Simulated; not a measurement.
# How many bands does the GW gap of BN (honeycomb monolayer) need?

Wanted: a G0W0 gap for BN (honeycomb monolayer) that is converged in bands and cutoff, or an estimate of the limit.

Calculated with an electronic-structure code; G0W0 on PBE, plane waves, PAW; PAW set soft_1.

### 1. The starting structure

The cell holds 2 atoms: 1 B and 1 N. Its edges and angles: a = 2.511 Å, b = 2.511 Å, c = 23.200 Å, α = 90.0°, β = 90.0°, γ = 120.0°. Vacuum lies along c.

As a file:

```cif
data_structure
_symmetry_space_group_name_H-M 'P 1'
_symmetry_Int_Tables_number 1
_cell_length_a 2.5114
_cell_length_b 2.5114
_cell_length_c 23.2000
_cell_angle_alpha 90.000
_cell_angle_beta 90.000
_cell_angle_gamma 120.000
_cell_volume 126.72
loop_
_atom_site_label
_atom_site_type_symbol
_atom_site_fract_x
_atom_site_fract_y
_atom_site_fract_z
_atom_site_occupancy
B1 B 0.33333 0.66667 0.50000 1
N2 N 0.66667 0.33333 0.50000 1
```

The structure was relaxed with PBE. The runs that relaxed it are not among those shown. The Coulomb interaction is cut off across the vacuum.

### 2. 54 empty bands, screening to 33 eV

Now the one-shot GW correction: screening in the RPA, then the self-energy of the levels asked for. This step takes PAW set soft_1 files.

input.yaml reads:

```yaml
crystal:
  lattice:
    - [2.5113596671, 0.0, 0.0]
    - [-1.2556798335, 2.1749012698, 0.0]
    - [0.0, 0.0, 23.2]
  atoms:
    - { symbol: B, position: [0.3333333333, 0.6666666667, 0.4999996742] }
    - { symbol: "N", position: [0.6666666667, 0.3333333333, 0.5000003258] }
  periodic: [true, true, false]
kpoints:
  mp_grid: { grid: [12, 12, 1] }
hamiltonian:
  xc: pbe
  pseudopotentials: { kind: paw, paw: { folder: soft_1 } }
scf:
  occupations: { method: fixed }
gw:
  n_empty_bands: 54
  ecut_chi: 33.0
  qp_bands: [v2, c2]
  qp_kpoints: band_edges
  screening: { model: contour_deformation }
```

Run with:

```sh
dft run input.yaml --threads 3 --pin off --max-ram 92160MiB --backend cuda --events-out ev --progress --plain --runs-dir out --devices 1 --max-vram 13GiB
```

Numbers of over 12 decimals in the logs are rounded to 6 here.

The log of the run:

```text
Warning: the atoms were moved onto the symmetric positions of the space group found under crystal.symmetry.tolerance 1.0e-5 (fractional; no operation is sought that the atoms, as they stand in a round, miss by more than twice it, and no atom is moved by as much as it), and the run uses the moved positions. Before a round's move an operation carried an atom to 1.51e-5 Å from where it should land, the largest such dist [...]
GPUs: using 1 of 1 available (devices: 1).
Engine: dft, x86_64-unknown-linux-gnu
Pseudopotentials: kind: paw
Pseudopotential: B, paw, valence charge 3, recommended cutoff 420 eV (normal), soft_1/B.paw
Pseudopotential: N, paw, valence charge 5, recommended cutoff 420 eV (normal), soft_1/N.paw
Functional definition: PBE
  parameter kappa = 0.804
  parameter beta = 0.066725
  exchange = pbe_x(kappa = kappa, mu = beta*pi^2/3)
  correlation = pbe_c(beta = beta)
device memory: the entry about to start is reckoned to put 0.6 GiB on a device that reports 49.4 GiB free (of which the cap on the GPU budget leaves the run 13.0 GiB)
GPU FFT provider: cuFFT
GPU libraries: cuBLAS 13.8.2, cuFFT 12.4.0, cuSOLVER 12.3.4
Crystal: 2 atoms, lattice volume = 126.717 Å³
Basis set: ecut = 420 eV, 2471 PW (Γ)
Bands: 8, of which v1, the nominal top of the filled ones, is band 4 counted from 1 (3 counted from 0)
Symmetry: 12 space group operations
Space group: P-6m2 (ITA 187), of the structure as read, at distance tolerance 5.0e-5 Å
k-points: 19 of 144 (time reversal used)
Non-local potential: B, projectors of the file, l = 0: 2, l = 1: 2, l = 2: 1
Non-local potential: N, projectors of the file, l = 0: 2, l = 1: 2, l = 2: 1
PAW form: soft (Blöchl's): semilocal exchange-correlation on the pseudo side does not see the compensation charge
PAW one-centre angular grid: B, 110 points (default); XC on 64 Gauss nodes
PAW one-centre angular grid: N, 110 points (default); XC on 64 Gauss nodes
Initial density: superposition of atomic densities (neutral atoms: chi_scale 0, normalization atom)
Initial wavefunctions: pseudopotential atomic-orbital guess
GPU buffer pool allocated for 51840 grid points (all kernels)
GPU transforms: local potential and band sums: pruned to the plane-wave sphere, on 18×18×160
Functional: x = pbe(κ = 0.804, μ = 0.219515), c = pbe(β = 0.066725)
SCF iter   1: F=—  HF=-544.276317 eV  |F-HF|=—  |Δ(HF+E_count)|=         —  Δρ=6.28e-2  dr2=5.17e0  ethr=3.10e-3  ⟨swp⟩=6.7  Hψ=1275  notcnv=0  defer=38
preconditioner: auto → none  [insulator: Δε(μ)=6.509 eV  Ē_g=19.159 eV  n_scr=12 (ndim 8)  ℏωp=9.3 eV  f_vac=0.793  ε∞_Penn≈1.2]
SCF iter   2: F=—  HF=-542.622135 eV  |F-HF|=—  |Δ(HF+E_count)|=    1.65e0  Δρ=3.05e-2  dr2=6.59e-1  ethr=3.10e-3  ⟨swp⟩=4.2  Hψ=585  notcnv=0  defer=37
SCF iter   3: F=—  HF=-542.444630 eV  |F-HF|=—  |Δ(HF+E_count)|=   1.78e-1  Δρ=9.87e-3  dr2=6.82e-2  ethr=3.10e-3  ⟨swp⟩=2.8  Hψ=439  notcnv=0  defer=28
SCF iter   4: F=—  HF=-542.433623 eV  |F-HF|=—  |Δ(HF+E_count)|=   1.10e-2  Δρ=2.47e-3  dr2=3.28e-3  ethr=8.52e-4  ⟨swp⟩=3.1  Hψ=276  notcnv=0  defer=38
SCF iter   5: F=—  HF=-542.434238 eV  |F-HF|=—  |Δ(HF+E_count)|=   6.15e-4  Δρ=2.79e-4  dr2=3.85e-5  ethr=4.10e-5  ⟨swp⟩=3.5  Hψ=301  notcnv=0  defer=38
SCF iter   6: F=—  HF=-542.434267 eV  |F-HF|=—  |Δ(HF+E_count)|=   2.90e-5  Δρ=4.97e-5  dr2=1.20e-6  ethr=4.82e-7  ⟨swp⟩=3.1  Hψ=434  notcnv=0  defer=38
SCF iter   7: F=-542.434268 eV  HF=-542.434268 eV  |F-HF|=2.45e-8  |Δ(HF+E_count)|=   8.13e-7  Δρ=8.70e-6  dr2=4.60e-8  ethr=1.25e-9  ⟨swp⟩=10.9  Hψ=1640  notcnv=0
SCF 1 converged in 7 iterations: F = -542.434268 eV  dr2 = 4.60e-8
  greatest PAW one-centre occupation: 0.798 electrons in one spin orbital (limit 2), on the N atom at site 1 (counted from 0), in its partial waves of l = 0
device memory: the entry about to start is reckoned to put 0.6 GiB on a device that reports 48.0 GiB free (of which the cap on the GPU budget leaves the run 13.0 GiB)
NSCF: frozen V_eff on 19 k-points, pencils in batches of 32, up to order 32
the band table was solved once the SCF had ended and its energy, with any forces and stress, was formed, with the checks that follow a solve (1942 applications of the Hamiltonian). They found nothing against the state; the energy, forces and stress were not computed again (output.eigenvalues in the input reference)
device memory: the entry about to start is reckoned to put 1.9 GiB on a device that reports 47.9 GiB free (of which the cap on the GPU budget leaves the run 13.0 GiB)
NSCF: frozen V_eff on 19 k-points, pencils in batches of 32, up to order 252
G₀W₀ screening: q 1/19
[... further progress lines ...]
SCF converged after 7 iterations
Free energy (F): -542.434268 eV
Harris-Foulkes:  -542.434268 eV  (|F-HF|=2.45e-8)
Internal energy: -542.434268 eV  (E = F + TS)
E sigma→0 (E₀):  -542.434268 eV
Fermi energy:    -5.818036 eV
--- Per-component energies (eV) ---
  E_band       = -103.454415
  E_kinetic    = 180.827214
  E_local      = -5806.766758  (includes V_loc(G=0)·N_el)
  E_nonlocal   = 43.035337
  E_hartree    = 2808.175055
  E_xc         = -91.794868
  E_vxc        = -113.182590  (∫ρ·V_xc dr)
  E_paw        = -206.973063  (= ΣΔE_a)
  E_vpaw       = -23.716016  (= ΣTr[D̂ρ^β])
  E_aug_tail   = 0.000914  (compensation charges beyond the density's cutoff)
  E_ewald      = 2531.061902
  E_smearing   = -0.000000  (= −TS)
  E_closure    = 0.000000  (closes the sum)
  Σ components = -542.434268   (vs F -542.434268, Δ=0.00e0)
--- Band table (eV; the first three rows and the last of 19) ---
  k-point 0: bands = ["-23.4336", "-11.0217", "-7.1673", "-7.1673", "-1.1230 (-1.1232°)", "-0.2275 (-0.2419°)", "0.4817", "0.7700"]
  k-point 1: bands = ["-23.3009", "-10.8433", "-7.7249", "-7.4233", "-0.8938 (-0.8940°)", "-0.0161 (-0.0298°)", "0.7039", "0.9836"]
  k-point 2: bands = ["-22.9102", "-10.3167", "-9.1297", "-8.0473", "-0.2336 (-0.2338°)", "0.6073 (0.5965°)", "1.3651", "1.6156"]
  k-point 18: bands = ["-19.8025", "-13.6788", "-12.9717", "-5.8180", "-1.1544", "6.5336", "7.4730", "8.7627"]
  ° read free of the cell's end (the report's vacuum.weakly_bound_levels)
--- G₀W₀: contour deformation, 5 samples at zero and on the imaginary axis and 4 off it, 144 q-points, 54 empty bands' worth ---
  eigenvalues of the whole cell's RPA ε∞ on this k-mesh (on a slab, of 1 + 4πα/V) = 1.0829, 1.5319, 1.5319; static W/v taken at q = 0 is 0.801920
  gw.qp_kpoints: band_edges: 15 of 19 stored k-points solved, in 2 passes; an edge of the gap read off the rows below is read off those points alone
    valence top: of the k-points left out ik 10 came nearest to being solved in a further pass, in band 4 (counted from 1, as in the quasiparticle table): it holds the edge there only if its correction is more favourable than any solved in that band by at least 1.881 eV; those differ by 0.452 eV
    conduction bottom: of the k-points left out ik 10 came nearest to being solved in a further pass, in band 5 (counted from 1, as in the quasiparticle table): it holds the edge there only if its correction is more favourable than any solved in that band by at least 1.529 eV; those differ by 1.469 eV
  `?` marks the rows in doubt; gw_qp.tsv's column doubts and the gw_qp event give each row's grounds
    ik  band        ε_KS         Σx   Σc(E_QP)       V_xc       Z   E_QP_lin       E_QP  E_QP is
     0     3     -7.1673   -23.5711     3.5497   -19.1579  0.8123    -8.0407    -8.0308  root
     0     4     -7.1673   -23.5711     3.5497   -19.1579  0.8123    -8.0407    -8.0308  root
     0     5     -1.1230    -1.4635    -1.7109    -3.8366  0.9037    -0.4570    -0.4607  root
     0     6     -0.2275    -0.5883    -0.8635    -1.7885  0.9407     0.1099     0.1092  root
     1     3     -7.7249   -23.5224     3.6503   -18.9300  0.8066    -8.6799    -8.6670  root
     1     4     -7.4233   -23.4992     3.5969   -19.0162  0.8099    -8.3201    -8.3093  root
     1     5     -0.8938    -1.4521    -1.7036    -3.8241  0.9034    -0.2215    -0.2254  root
     1     6     -0.0161    -0.6225    -0.8805    -1.8531  0.9395     0.3347     0.3340  root
     2     3     -9.1297   -23.5224     3.9778   -18.4411  0.7902   -10.2559   -10.2331  root
     2     4     -8.0473   -23.3885     3.7322   -18.7182  0.8038    -8.9986    -8.9854  root
     2     5     -0.2336    -1.4355    -1.7225    -3.8477  0.9014     0.4604     0.4560  root
     2     6      0.6073    -0.7913    -0.9540    -2.1579  0.9344     1.0210     1.0199  root
     4     3     -9.3939   -23.3579     4.0877   -18.2348  0.7900   -10.4481   -10.4293  root
     4     4     -8.3863   -18.9636     3.2026   -14.6274  0.7801    -9.5478    -9.5199  root
     4     5      1.1995    -7.0618    -3.4547   -12.6144  0.8111     3.4023     3.2974  root ?
     4     6      2.2179    -2.0744    -2.1003    -5.0881  0.8815     3.1417     3.1312  root
     5     3     -9.8024   -23.3853     4.2063   -18.1182  0.7858   -10.8839   -10.8631  root
     5     4     -7.2739   -19.3764     2.9033   -15.4896  0.7954    -8.2735    -8.2573  root
     5     5     -0.2971    -6.8430    -3.2597   -12.1293  0.8229     1.7994     1.7294  root
     5     6      3.5354    -5.4567    -3.2467   -10.3815  0.8392     5.2663     5.2135  root
     6     3     -9.9437   -23.3977     4.2481   -18.0804  0.7844   -11.0343   -11.0128  root
     6     4     -6.7169   -19.8702     2.8348   -16.1446  0.8014    -7.6195    -7.6077  root
     6     5     -1.0327    -6.3071    -3.1564   -11.3878  0.8304     0.9450     0.8917  root
     6     6      3.8516    -7.6410    -3.8674   -13.6327  0.8228     6.0604     5.9758  root
     7     3     -8.6389   -23.5468     3.8609   -18.6317  0.7964    -9.7118    -9.6930  root
[...]
17     3    -12.2856   -23.4335     4.9471   -17.2377  0.7424   -13.5756   -13.5343  root
    17     4     -6.1370   -20.1549     2.6700   -16.6866  0.8069    -6.9440    -6.9354  root
    17     5     -0.9303    -6.4333    -3.3143   -11.7818  0.8238     1.1686     1.1038  root
    17     6      6.4355    -3.1559    -2.9777    -7.4101  0.8355     7.7622     7.7119  root
    18     3    -12.9717   -23.9059     5.2892   -17.2967  0.7329   -14.3470   -14.2917  root
    18     4     -5.8180   -20.5681     2.6515   -17.1766  0.8095    -6.5649    -6.5580  root
    18     5     -1.1544    -6.0958    -3.3458   -11.4613  0.8250     0.9269     0.8652  root
    18     6      6.5336    -2.4722    -3.0473    -6.7900  0.9219     7.8916     7.8041  root
```

Run time: 14 s. Hardware: 1 × NVIDIA H100 80GB HBM3 (shared by 6 runs) with 3 threads of AMD EPYC 7R13 (Zen 3), shared host; peak memory 1 GiB.

This step gave:

- bands summed: 58
- plane waves in the screening matrix: 51
- q-points in the mesh: 144
- G0W0 gap on the mesh: 6.097 eV
- k of the valence top: 0.3333, 0.3333, 0
- k of the conduction bottom: 0, 0, 0
- starting gap on the mesh: 4.664 eV
- Z at the valence top: 0.8095
- Z at the conduction bottom: 0.9037
- least direct G0W0 gap on the computed points: 7.423 eV

The gap on the mesh goes from 4.66 eV to 6.10 eV, a correction of +1.43 eV, though a band edge has moved to another state.

### 3. 154 empty bands, screening to 66 eV

Bands and screening cutoff are moved together, since each hides the error of the other.

input.yaml: that of step 2 with these lines changed.

```diff
@@ -17,4 +17,4 @@
 gw:
-  n_empty_bands: 54
-  ecut_chi: 33.0
+  n_empty_bands: 154
+  ecut_chi: 66.0
   qp_bands: [v2, c2]
```

The log of the run:

```text
[...]
GPUs: using 1 of 1 available (devices: 1).
[...]
GPU FFT provider: cuFFT
GPU libraries: cuBLAS 13.8.2, cuFFT 12.4.0, cuSOLVER 12.3.4
Crystal: 2 atoms, lattice volume = 126.717 Å³
Basis set: ecut = 420 eV, 2471 PW (Γ)
Bands: 8, of which v1, the nominal top of the filled ones, is band 4 counted from 1 (3 counted from 0)
Symmetry: 12 space group operations
[...]
k-points: 19 of 144 (time reversal used)
[...]
GPU buffer pool allocated for 51840 grid points (all kernels)
[...]
SCF iter   1: F=—  HF=-544.276317 eV  |F-HF|=—  |Δ(HF+E_count)|=         —  Δρ=6.28e-2  dr2=5.17e0  ethr=3.10e-3  ⟨swp⟩=6.7  Hψ=1275  notcnv=0  defer=38
[...]
SCF iter   7: F=-542.434268 eV  HF=-542.434268 eV  |F-HF|=2.45e-8  |Δ(HF+E_count)|=   8.13e-7  Δρ=8.70e-6  dr2=4.60e-8  ethr=1.25e-9  ⟨swp⟩=10.9  Hψ=1640  notcnv=0
SCF 1 converged in 7 iterations: F = -542.434268 eV  dr2 = 4.60e-8
[...]
NSCF: frozen V_eff on 19 k-points, pencils in batches of 32, up to order 32
[...]
NSCF: frozen V_eff on 19 k-points
G₀W₀ screening: q 1/19
[... further progress lines ...]
SCF converged after 7 iterations
Free energy (F): -542.434268 eV
[...]
Internal energy: -542.434268 eV  (E = F + TS)
E sigma→0 (E₀):  -542.434268 eV
Fermi energy:    -5.818036 eV
[...]
--- Band table (eV; the first three rows and the last of 19) ---
[...]
° read free of the cell's end (the report's vacuum.weakly_bound_levels)
[...]
0     3     -7.1673   -23.5711     3.3656   -19.1579  0.8019    -8.2291    -8.2148  root
     0     4     -7.1673   -23.5711     3.3656   -19.1579  0.8019    -8.2291    -8.2148  root
     0     5     -1.1230    -1.4635    -1.7324    -3.8366  0.9041    -0.4788    -0.4823  root
     0     6     -0.2275    -0.5883    -0.8805    -1.7885  0.9407     0.0928     0.0922  root
     1     3     -7.7249   -23.5224     3.4760   -18.9300  0.7968    -8.8590    -8.8413  root
     1     4     -7.4233   -23.4992     3.4114   -19.0162  0.7998    -8.5103    -8.4948  root
     1     5     -0.8938    -1.4521    -1.7280    -3.8241  0.9037    -0.2463    -0.2498  root
     1     6     -0.0161    -0.6225    -0.8984    -1.8531  0.9395     0.3168     0.3161  root
[...]
18     3    -12.9717   -23.9059     5.0629   -17.2967  0.7318   -14.5876   -14.5180  root
    18     4     -5.8180   -20.5681     2.4190   -17.1766  0.7960    -6.8026    -6.7905  root
    18     5     -1.1544    -6.0958    -3.7767   -11.4613  0.8176     0.4698     0.4343  root
    18     6      6.5336    -2.4722    -3.2511    -6.7900  0.9275     7.6496     7.6003  root
```

The job ended after 21 s (1 × NVIDIA H100 80GB HBM3 (shared by 6 runs) with 3 threads; peak memory 1.2 GiB; 33 s of CPU time).

This step gave:

* bands summed: 158
* plane waves in the screening matrix: 169
* q-points in the mesh: 144
* G0W0 gap on the mesh: 6.308 eV
* k of the valence top: 0.3333, 0.3333, 0
* k of the conduction bottom: 0, 0, 0
* starting gap on the mesh: 4.664 eV
* Z at the valence top: 0.7960
* Z at the conduction bottom: 0.9041
* least direct G0W0 gap on the computed points: 7.225 eV

Against the run with 12×12×1 mesh, 54 empty bands, screening to 33 eV, PAW set soft_1 files, the gap moves by +0.21 eV.

### 4. 331 empty bands, screening to 110 eV

input.yaml: that of step 3 with these lines changed.

```diff
@@ -16,5 +16,6 @@
   occupations: { method: fixed }
+  convergence: { dr2_threshold: 1.0e-10 }
 gw:
-  n_empty_bands: 154
-  ecut_chi: 66.0
+  n_empty_bands: 331
+  ecut_chi: 110.0
   qp_bands: [v2, c2]
```

The log of the run:

```text
[...]
GPUs: using 1 of 1 available (devices: 1).
[...]
GPU FFT provider: cuFFT
GPU libraries: cuBLAS 13.8.2, cuFFT 12.4.0, cuSOLVER 12.3.4
Crystal: 2 atoms, lattice volume = 126.717 Å³
Basis set: ecut = 420 eV, 2471 PW (Γ)
Bands: 8, of which v1, the nominal top of the filled ones, is band 4 counted from 1 (3 counted from 0)
Symmetry: 12 space group operations
[...]
1     6     -0.0162    -0.6225    -0.9162    -1.8534  0.9392     0.2990     0.2984  root
[...]
18     3    -12.9717   -23.9058     4.7617   -17.2967  0.7317   -14.9177   -14.8191  root
    18     4     -5.8181   -20.5680     2.1405   -17.1765  0.7894    -7.0899    -7.0689  root
    18     5     -1.1545    -6.0959    -3.9959   -11.4613  0.8142     0.2406     0.2149  root
    18     6      6.5334    -2.4722    -3.3338    -6.7900  0.8762     7.4880     7.5175  root
[key lines of the parts left out:]
SCF converged after 9 iterations
Free energy (F): -542.434268 eV
Fermi energy:    -5.818052 eV
```

Elapsed: 36 s, on 1 × NVIDIA H100 80GB HBM3 (shared by 6 runs) with 3 threads; peak memory 1.8 GiB; 62 s of CPU time.

This step gave:

* bands summed: 335
* plane waves in the screening matrix: 327
* G0W0 gap on the mesh: 6.579 eV
* k of the valence top: 0.3333, 0.3333, 0
* k of the conduction bottom: 0, 0, 0
* starting gap on the mesh: 4.664 eV
* least direct G0W0 gap on the computed points: 7.284 eV

Against the run with 12×12×1 mesh, 154 empty bands, screening to 66 eV, PAW set soft_1 files, the gap moves by +0.27 eV.

### 5. 609 empty bands, screening to 165 eV

input.yaml: that of step 4 with these lines changed.

```diff
@@ -16,6 +16,5 @@
   occupations: { method: fixed }
-  convergence: { dr2_threshold: 1.0e-10 }
 gw:
-  n_empty_bands: 331
-  ecut_chi: 110.0
+  n_empty_bands: 609
+  ecut_chi: 165.0
   qp_bands: [v2, c2]
```

The log of the run:

```text
[...]
GPUs: using 1 of 1 available (devices: 1).
[...]
GPU FFT provider: cuFFT
GPU libraries: cuBLAS 13.8.2, cuFFT 12.4.0, cuSOLVER 12.3.4
Crystal: 2 atoms, lattice volume = 126.717 Å³
Basis set: ecut = 420 eV, 2471 PW (Γ)
Bands: 8, of which v1, the nominal top of the filled ones, is band 4 counted from 1 (3 counted from 0)
Symmetry: 12 space group operations
[...]
17     6      6.4355    -3.1559    -3.3237    -7.4101  0.8183     7.3837     7.3659  root
    18     3    -12.9717   -23.9059     4.5928   -17.2967  0.7312   -15.1075   -14.9881  root ?
    18     4     -5.8180   -20.5681     1.9491   -17.1766  0.7857    -7.2895    -7.2604  root
    18     5     -1.1544    -6.0958    -4.0761   -11.4613  0.8132     0.1575     0.1349  root
    18     6      6.5336    -2.4722    -3.3752    -6.7900  0.8722     7.4475     7.4762  root
[key lines of the parts left out:]
SCF converged after 7 iterations
Free energy (F): -542.434268 eV
Fermi energy:    -5.818036 eV
```

Elapsed: 1.7 min, on 1 × NVIDIA H100 80GB HBM3 (shared by 6 runs) with 3 threads; peak memory 3.1 GiB; 3 min of CPU time.

Numbers from this step:

```yaml
bands_summed: 613
plane_waves_in_the_screening_matrix: 631
g0w0_gap_on_the_mesh: 6.758 eV
k_of_the_valence_top: 0.3333, 0.3333, 0
k_of_the_conduction_bottom: 0, 0, 0
starting_gap_on_the_mesh: 4.664 eV
least_direct_g0w0_gap_on_the_computed_points: 7.395 eV
```

Against the run with 12×12×1 mesh, 331 empty bands, screening to 110 eV, PAW set soft_1 files, the gap moves by +0.18 eV.

[end of part 1 of 2]

[Paths, hosts, dates, memory and timing lines, banners, echoed tables and standing remarks are left out of the program output.]

[Logs are printed without paths, hosts, clocks, repeated set-up lines and the standing remarks that a program may print on its own settings, such as how far it seeks lower states.]

[Runs of the session that timed out or met a known fault of the program may be left out.]

[Cells called generated may have been cut or substituted from an entry of the Crystallography Open Database or the Materials Project.]

[Hosts, paths, dates, database ids (printed as entryN), source tags and the programs' standing remarks are cut or masked in the printed files.]
